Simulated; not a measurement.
# B on Hf(0001): change of the work function, part 2 of 4

Wanted: Δφ(θ) for B/Hf(0001), starting from the fcc site.

Plane-wave DFT, PBE, built-in PAW.

So far, work function, upper face (eV): step 2 (the clean slab) 4.33.

## Step 3: Adsorbate added, k-mesh 4×4×1, coverage 0.111 ML

System of this step: B/Hf(0001). The cell holds 37 atoms: 36 Hf and 1 B. Cell: a = 9.600 Å, b = 9.600 Å, c = 27.475 Å, α = 90.0°, β = 90.0°, γ = 60.0°. Vacuum lies along c.

The clean slab as it ended is repeated in the plane and the adsorbate is set on one face; the cell's size fixes the coverage, and the k-mesh shrinks with it to keep the sampling density about even. Adsorbate and upper layers relax, since the dipole depends on the height.

input.yaml reads:

```yaml
crystal:
  lattice:
    - [9.6, 0.0, 0.0]
    - [4.8, 8.3138438763, 0.0]
    - [0.0, 0.0, 27.4746097439]
  atoms:
    - { symbol: Hf, position: [0.2222222222, 0.2222222222, 0.3275751715] }
    - { symbol: Hf, position: [0.0, 0.0, 0.4197038687] }
    - { symbol: Hf, position: [0.2222222222, 0.2222222222, 0.5157783203] }
    - { symbol: Hf, position: [0.0, 0.0, 0.6023822176] }
    - { symbol: Hf, position: [0.2222222222, 0.5555555556, 0.3275751715] }
    - { symbol: Hf, position: [0.0, 0.3333333333, 0.4197038687] }
    - { symbol: Hf, position: [0.2222222222, 0.5555555556, 0.5157783203] }
    - { symbol: Hf, position: [0.0, 0.3333333333, 0.6023822176] }
    - { symbol: Hf, position: [0.2222222222, 0.8888888889, 0.3275751715] }
    - { symbol: Hf, position: [0.0, 0.6666666667, 0.4197038687] }
    - { symbol: Hf, position: [0.2222222222, 0.8888888889, 0.5157783203] }
    - { symbol: Hf, position: [0.0, 0.6666666667, 0.6023822176] }
    - { symbol: Hf, position: [0.5555555556, 0.2222222222, 0.3275751715] }
    - { symbol: Hf, position: [0.3333333333, 0.0, 0.4197038687] }
    - { symbol: Hf, position: [0.5555555556, 0.2222222222, 0.5157783203] }
    - { symbol: Hf, position: [0.3333333333, 0.0, 0.6023822176] }
    - { symbol: Hf, position: [0.5555555556, 0.5555555556, 0.3275751715] }
    - { symbol: Hf, position: [0.3333333333, 0.3333333333, 0.4197038687] }
    - { symbol: Hf, position: [0.5555555556, 0.5555555556, 0.5157783203] }
    - { symbol: Hf, position: [0.3333333333, 0.3333333333, 0.6023822176] }
    - { symbol: Hf, position: [0.5555555556, 0.8888888889, 0.3275751715] }
    - { symbol: Hf, position: [0.3333333333, 0.6666666667, 0.4197038687] }
    - { symbol: Hf, position: [0.5555555556, 0.8888888889, 0.5157783203] }
    - { symbol: Hf, position: [0.3333333333, 0.6666666667, 0.6023822176] }
    - { symbol: Hf, position: [0.8888888889, 0.2222222222, 0.3275751715] }
    - { symbol: Hf, position: [0.6666666667, 0.0, 0.4197038687] }
    - { symbol: Hf, position: [0.8888888889, 0.2222222222, 0.5157783203] }
    - { symbol: Hf, position: [0.6666666667, 0.0, 0.6023822176] }
    - { symbol: Hf, position: [0.8888888889, 0.5555555556, 0.3275751715] }
    - { symbol: Hf, position: [0.6666666667, 0.3333333333, 0.4197038687] }
    - { symbol: Hf, position: [0.8888888889, 0.5555555556, 0.5157783203] }
    - { symbol: Hf, position: [0.6666666667, 0.3333333333, 0.6023822176] }
    - { symbol: Hf, position: [0.8888888889, 0.8888888889, 0.3275751715] }
    - { symbol: Hf, position: [0.6666666667, 0.6666666667, 0.4197038687] }
    - { symbol: Hf, position: [0.8888888889, 0.8888888889, 0.5157783203] }
    - { symbol: Hf, position: [0.6666666667, 0.6666666667, 0.6023822176] }
    - { symbol: B, position: [0.1111111111, 0.1111111111, 0.6724248285] }
kpoints:
  mp_grid: { grid: [4, 4, 1] }
hamiltonian:
  xc: pbe
scf:
  occupations: { method: fermi_dirac, width: 0.1 }
  convergence: { dr2_threshold: 1.0e-08 }
efield:
  axis: 3
  dipole_correction: true
  ramp_position: 0.97
  ramp_width: 0.06
relax:
  f_tol: 0.02
  max_steps: 60
  constraints:
    - { sites: [0, 1, 4, 5, 8, 9, 12, 13, 16, 17, 20, 21, 24, 25, 28, 29, 32, 33] }
output:
  write_potential: true
  write_density: true
  volumetric_format: npy
```

Launch:

```
$ dft run input.yaml --threads 4 --pin off --max-ram 16384MiB --backend cpu --events-out ev --progress --plain --runs-dir out
```

Numbers of over 12 decimals in the logs are rounded to 6 here.

Output:

```text
[...]
Crystal: 37 atoms, lattice volume = 2192.828 Å³
Basis set: ecut = 420 eV, 42841 PW (Γ), exchange–correlation on 144×144×384 points (8 copies of the dense FFT grid, shifted against one another)
Bands: 564, of which v1, the nominal top of the filled ones, is band 470 counted from 1 (469 counted from 0)
Symmetry: 6 space group operations
[...]
k-points: 4 of 16 (time reversal used)
[...]
SCF iter   1: F=—  HF=-566106.259630 eV  |F-HF|=—  |Δ(HF+E_count)|=         —  Δρ=5.86e-3  dr2=1.61e1  ethr=1.77e-3  p=-0.190 e·Å  D=-1.57e-2 V/Å  ΔV_dip=0.43 eV  dr2_dipole=1.06e0  V_vac-E_F(+/−)=4.88/4.45 eV  ⟨swp⟩=6.0  Hψ=7310  notcnv=0  defer=41
[...]
SCF iter  12: F=-566105.826504 eV  HF=-566105.826504 eV  |F-HF|=1.15e-8  |Δ(HF+E_count)|=   2.33e-8  Δρ=1.80e-7  dr2=1.48e-9  ethr=1.06e-12  p=-0.143 e·Å  D=-1.18e-2 V/Å  ΔV_dip=0.32 eV  dr2_dipole=2.68e-11  V_vac-E_F(+/−)=4.70/4.37 eV  ⟨swp⟩=12.2  Hψ=20684  notcnv=0
SCF 1 converged in 12 iterations: F = -566105.826504 eV  dr2 = 1.48e-9
[...]
relax step   1: F+E_penalty+E_count = -566105.82650355 eV  Δ(F+E_penalty+E_count) = +0.000e0 eV  max|allowed force component| = 2.714e0 eV/Å  Δτ_max = 0.0000 Å  (12 SCF iters, accepted)
[...]
SCF iter  11: F=-566106.543930 eV  HF=-566106.543930 eV  |F-HF|=2.70e-8  |Δ(HF+E_count)|=   3.83e-8  Δρ=3.35e-7  dr2=4.75e-9  ethr=1.06e-12  p=-0.137 e·Å  D=-1.13e-2 V/Å  ΔV_dip=0.31 eV  dr2_dipole=2.34e-12  V_vac-E_F(+/−)=4.68/4.37 eV  ⟨swp⟩=13.5  Hψ=21375  notcnv=0
SCF 2 converged in 11 iterations: F = -566106.543930 eV  dr2 = 4.75e-9
[...]
relax step   2: F+E_penalty+E_count = -566106.54392996 eV  Δ(F+E_penalty+E_count) = -7.174e-1 eV  max|allowed force component| = 2.009e0 eV/Å  Δτ_max = 0.1950 Å  (11 SCF iters, accepted)
[...]
SCF iter  11: F=-566106.854653 eV  HF=-566106.854653 eV  |F-HF|=1.90e-8  |Δ(HF+E_count)|=   9.78e-9  Δρ=2.43e-7  dr2=2.25e-9  ethr=1.06e-12  p=-0.122 e·Å  D=-1.01e-2 V/Å  ΔV_dip=0.28 eV  dr2_dipole=8.71e-11  V_vac-E_F(+/−)=4.65/4.37 eV  ⟨swp⟩=15.0  Hψ=21741  notcnv=0
SCF 3 converged in 11 iterations: F = -566106.854653 eV  dr2 = 2.25e-9
relax step   3: F+E_penalty+E_count = -566106.85465326 eV  Δ(F+E_penalty+E_count) = -3.107e-1 eV  max|allowed force component| = 6.572e-1 eV/Å  Δτ_max = 0.1992 Å  (11 SCF iters, accepted)
[...]
relax step   4: F+E_penalty+E_count = -566106.97147706 eV  Δ(F+E_penalty+E_count) = -1.168e-1 eV  max|allowed force component| = 2.182e-1 eV/Å  Δτ_max = 0.1949 Å  (11 SCF iters, accepted)
[...]
relax step   5: F+E_penalty+E_count = -566106.98148513 eV  Δ(F+E_penalty+E_count) = -1.001e-2 eV  max|allowed force component| = 4.533e-2 eV/Å  Δτ_max = 0.0905 Å  (10 SCF iters, accepted)
SCF iter   1: F=—  HF=-566106.983007 eV  |F-HF|=—  |Δ(HF+E_count)|=         —  Δρ=2.62e-4  dr2=1.12e-2  ethr=3.36e-6  p=-0.100 e·Å  D=-8.24e-3 V/Å  ΔV_dip=0.23 eV  dr2_dipole=1.33e-4  V_vac-E_F(+/−)=4.60/4.38 eV  ⟨swp⟩=4.0  Hψ=4053  notcnv=0  defer=63
[...]
SCF iter   8: F=-566106.982478 eV  HF=-566106.982478 eV  |F-HF|=3.99e-8  |Δ(HF+E_count)|=   7.64e-8  Δρ=4.37e-7  dr2=4.54e-9  ethr=1.06e-12  p=-0.101 e·Å  D=-8.35e-3 V/Å  ΔV_dip=0.23 eV  dr2_dipole=5.68e-12  V_vac-E_F(+/−)=4.61/4.38 eV  ⟨swp⟩=13.0  Hψ=21694  notcnv=0
SCF 6 converged in 8 iterations: F = -566106.982478 eV  dr2 = 4.54e-9
relax step   6: F+E_penalty+E_count = -566106.98247763 eV  Δ(F+E_penalty+E_count) = -9.925e-4 eV  max|allowed force component| = 7.772e-3 eV/Å  Δτ_max = 0.0085 Å  (8 SCF iters, accepted)
NSCF: frozen V_eff on 4 k-points
[...]
SCF converged after 8 iterations
Free energy (F): -566106.982478 eV
[...]
Internal energy: -566105.250450 eV  (E = F + TS)
E sigma→0 (E₀):  -566106.116464 eV
Entropy (-TS):   -1.732027 eV (-46.812 meV/atom)
Fermi energy:    4.600369 eV
Dipole field:    D = -0.008355 V/Å  (p = -0.101245 e·Å, saw-weighted, corrected)
Work function:   Φ+ = 4.6064 eV   Φ− = 4.3768 eV
[...]
--- Forces (eV/Å), atoms counted from 1 ---
  atom   1  Hf    -0.00239814    -0.00138457     0.65045419
  atom   2  Hf     0.00267024     0.00154167    -0.61020569
  atom   3  Hf    -0.00111546    -0.00064401    -0.00064117
  atom   4  Hf     0.00033863     0.00019551    -0.00689449
  atom   5  Hf    -0.01719271     0.00992621     0.67303365
  atom   6  Hf    -0.00000000    -0.00308333    -0.61020569
  atom   7  Hf    -0.00169306     0.00097749    -0.00071781
  atom   8  Hf    -0.00000000    -0.00039101    -0.00689449
  atom   9  Hf     0.00000000     0.00276914     0.65045419
  atom  10  Hf     0.02336265    -0.01348843    -0.73569802
  atom  11  Hf     0.00000000     0.00128802    -0.00064117
  atom  12  Hf    -0.00673108     0.00388619     0.00162608
  atom  13  Hf     0.00000000    -0.01985243     0.67303365
  atom  14  Hf    -0.00267024     0.00154167    -0.61020569
  atom  15  Hf    -0.00000000    -0.00195497    -0.00071781
  atom  16  Hf    -0.00033863     0.00019551    -0.00689449
  atom  17  Hf     0.01719271     0.00992621     0.67303365
  atom  18  Hf    -0.00330197    -0.00190639    -0.61413673
  atom  19  Hf     0.00169306     0.00097749    -0.00071781
  atom  20  Hf     0.00202368     0.00116837     0.00179471
  atom  21  Hf    -0.00106593     0.00061542     0.63641335
  atom  22  Hf    -0.00000000     0.00381279    -0.61413673
  atom  23  Hf    -0.00537708     0.00310446     0.00246655
  atom  24  Hf    -0.00000000    -0.00233675     0.00179471
  atom  25  Hf     0.00239814    -0.00138457     0.65045419
  atom  26  Hf    -0.00000000     0.02697686    -0.73569802
  atom  27  Hf     0.00111546    -0.00064401    -0.00064117
  atom  28  Hf    -0.00000000    -0.00777238     0.00162608
  atom  29  Hf     0.00000000    -0.00123083     0.63641335
  atom  30  Hf     0.00330197    -0.00190639    -0.61413673
  atom  31  Hf    -0.00000000    -0.00620892     0.00246655
  atom  32  Hf    -0.00202368     0.00116837     0.00179471
  atom  33  Hf     0.00106593     0.00061542     0.63641335
  atom  34  Hf    -0.02336265    -0.01348843    -0.73569802
  atom  35  Hf     0.00537708     0.00310446     0.00246655
  atom  36  Hf     0.00673108     0.00388619     0.00162608
  atom  37  B     -0.00000000     0.00000000     0.00751706
  max |Σ_I F_I| component: 9.03e-7 eV/Å
--- Band table (eV) ---
  k-point 0: bands = [... 466 lower, 4.5770, 4.5770, 4.5900, 4.6167, 4.6167, 4.6838, 4.6956, 4.7084, ... 90 higher]
  k-point 1: bands = [... 466 lower, 4.5123, 4.5175, 4.5809, 4.5852, 4.6151, 4.6362, 4.6854, 4.7313, ... 90 higher]
  k-point 2: bands = [... 466 lower, 4.4731, 4.5101, 4.5365, 4.5946, 4.6255, 4.6474, 4.7845, 4.8050, ... 90 higher]
  k-point 3: bands = [... 466 lower, 4.4868, 4.5455, 4.5554, 4.5668, 4.6568, 4.7075, 4.7238, 4.7506, ... 90 higher]
--- Relaxed structure (6 steps of the walk, 6 accepted, 0 SCFs on fresh bases) ---
  F+E_penalty+E_count = -566106.98247763 eV   max|allowed force component| = 7.772e-3 eV/Å
  atoms:
    - { symbol: Hf, position: [0.222222, 0.222222, 0.3275751715] }
    - { symbol: Hf, position: [1.1111101403313754e-11, 1.1111101403313758e-11, 0.419704] }
    - { symbol: Hf, position: [0.223778, 0.223778, 0.516113] }
    - { symbol: Hf, position: [-0.00354071, -0.00354071, 0.603622] }
    - { symbol: Hf, position: [0.222222, 0.555556, 0.3275751715] }
    - { symbol: Hf, position: [1.1111112030448567e-11, 0.333333, 0.419704] }
    - { symbol: Hf, position: [0.222590, 0.555371, 0.516486] }
    - { symbol: Hf, position: [-0.00354071, 0.340415, 0.603622] }
    - { symbol: Hf, position: [0.222222, 0.888889, 0.3275751715] }
    - { symbol: Hf, position: [-2.2222224060897133e-11, 0.666667, 0.419704] }
    - { symbol: Hf, position: [0.223778, 0.885778, 0.516113] }
    - { symbol: Hf, position: [-0.00133729, 0.667335, 0.602217] }
    - { symbol: Hf, position: [0.555556, 0.222222, 0.3275751715] }
    - { symbol: Hf, position: [0.333333, 1.1111101403313758e-11, 0.419704] }
    - { symbol: Hf, position: [0.555371, 0.222590, 0.516486] }
    - { symbol: Hf, position: [0.340415, -0.00354071, 0.603622] }
    - { symbol: Hf, position: [0.555556, 0.555556, 0.3275751715] }
    - { symbol: Hf, position: [0.333333, 0.333333, 0.419704] }
    - { symbol: Hf, position: [0.555371, 0.555371, 0.516486] }
    - { symbol: Hf, position: [0.333458, 0.333458, 0.604456] }
    - { symbol: Hf, position: [0.555556, 0.888889, 0.3275751715] }
    - { symbol: Hf, position: [0.333333, 0.666667, 0.419704] }
    - { symbol: Hf, position: [0.557517, 0.887908, 0.514197] }
    - { symbol: Hf, position: [0.333458, 0.666418, 0.604456] }
    - { symbol: Hf, position: [0.888889, 0.222222, 0.3275751715] }
    - { symbol: Hf, position: [0.666667, -2.2222234688031943e-11, 0.419704] }
    - { symbol: Hf, position: [0.885778, 0.223778, 0.516113] }
    - { symbol: Hf, position: [0.667335, -0.00133729, 0.602217] }
    - { symbol: Hf, position: [0.888889, 0.555556, 0.3275751715] }
    - { symbol: Hf, position: [0.666667, 0.333333, 0.419704] }
    - { symbol: Hf, position: [0.887908, 0.557517, 0.514197] }
    - { symbol: Hf, position: [0.666418, 0.333458, 0.604456] }
    - { symbol: Hf, position: [0.888889, 0.888889, 0.3275751715] }
    - { symbol: Hf, position: [0.666667, 0.666667, 0.419704] }
    - { symbol: Hf, position: [0.887908, 0.887908, 0.514197] }
    - { symbol: Hf, position: [0.667335, 0.667335, 0.602217] }
    - { symbol: B, position: [0.111111, 0.111111, 0.647985] }
```

The job ended after 33 min (4 threads of Arm Neoverse V1, shared host; peak memory 10 GiB).

The steps of the relaxation:

```
step  energy less that of the first step (eV)  largest force component (eV/Å)
   1                                   0.0000                          2.7139
   2                                  -0.7174                          2.0095
   3                                  -1.0281                          0.6572
   4                                  -1.1450                          0.2182
   5                                  -1.1550                          0.0453
   6                                  -1.1560                          0.0078
```

The run keeps the 6 symmetry operations that it works with, so distortions that break them were not tested.

The atoms that moved most (Å):

```
atom      dx      dy      dz  length
 B37   0.000   0.000  -0.671   0.671
 Hf4  -0.051  -0.029   0.034   0.068
Hf16   0.051  -0.029   0.034   0.068
 Hf8   0.000   0.059   0.034   0.068
Hf32  -0.002   0.001   0.057   0.057
Hf24   0.000  -0.002   0.057   0.057
Hf20   0.002   0.001   0.057   0.057
Hf31   0.000   0.016  -0.043   0.046
```

The relaxed structure:

```
Hf B
1.0
     9.60000    0.00000    0.00000
     4.80000    8.31384    0.00000
     0.00000    0.00000   27.47461
Hf B
36 1
Cartesian
  3.2000 1.8475 9.0000
  0.0000 0.0000 11.5312
  3.2224 1.8605 14.1800
  -0.0510 -0.0294 16.5843
  4.8000 4.6188 9.0000
  1.6000 2.7713 11.5312
  4.8027 4.6173 14.1902
  1.6000 2.8302 16.5843
  6.4000 7.3901 9.0000
  3.2000 5.5426 11.5312
  6.4000 7.3642 14.1800
  3.1904 5.5481 16.5457
  6.4000 1.8475 9.0000
  3.2000 0.0000 11.5312
  6.4000 1.8506 14.1902
  3.2510 -0.0294 16.5843
  8.0000 4.6188 9.0000
  4.8000 2.7713 11.5312
  7.9973 4.6173 14.1902
  4.8018 2.7723 16.6072
  9.6000 7.3901 9.0000
  6.4000 5.5426 11.5312
  9.6141 7.3819 14.1274
  6.4000 5.5405 16.6072
  9.6000 1.8475 9.0000
  6.4000 0.0000 11.5312
  9.5776 1.8605 14.1800
  6.4000 -0.0111 16.5457
  11.2000 4.6188 9.0000
  8.0000 2.7713 11.5312
  11.2000 4.6351 14.1274
  7.9982 2.7723 16.6072
  12.8000 7.3901 9.0000
  9.6000 5.5426 11.5312
  12.7859 7.3819 14.1274
  9.6096 5.5481 16.5457
  1.6000 0.9238 17.8031
```

Numbers from this step:

| Item | Value |
| --- | --- |
| energy at zero smearing | -566106.1165 eV |
| work function, upper face | 4.606 eV |
| work function, lower face | 4.377 eV |
| dipole along the normal | -0.1012 e·Å |
| step between the vacuum levels | 0.2295 eV |

Running mean over 2.5312 Å of the planar mean; the ramp of the sawtooth is left out. Electron's electrostatic potential energy less the Fermi level against z:

```
z (Å)  electron's electrostatic potential energy less the Fermi level (eV)
    4                                                                 4.37
    5                                                                 4.35
    6                                                                 4.12
    7                                                                 2.31
    8                                                                -4.05
    9                                                                -7.41
   10                                                                -7.30
   11                                                                -7.26
   12                                                                -7.09
   13                                                                -6.72
   14                                                                -7.23
   15                                                                -7.88
   16                                                                -7.80
   17                                                                -6.99
   18                                                                -1.30
   19                                                                 3.48
   20                                                                 4.49
   21                                                                 4.60
   22                                                                 4.61
   23                                                                 4.61
   24                                                                 4.61
```

The relaxation took 6 steps and lowered the energy by 1.2 eV; the largest force on the free atoms ends at 0.0078 eV/Å.

The covered face has 4.61 eV, +0.27 eV against the clean one; the bare back face has moved by -0.00 eV, a measure of how thin the slab is.

(Continued in part 3 of 4.)

[Logs are printed without paths, hosts, clocks, repeated set-up lines and the standing remarks that a program may print on its own settings, such as how far it seeks lower states.]

[Hosts, paths, dates, database ids (printed as entryN), source tags and the programs' standing remarks are cut or masked in the printed files.]

[Maps of the electrostatic potential energy from the program leave out the sawtooth potential of an applied field or a dipole correction, so their vacuum need not be flat; planar profiles and work functions include it.]
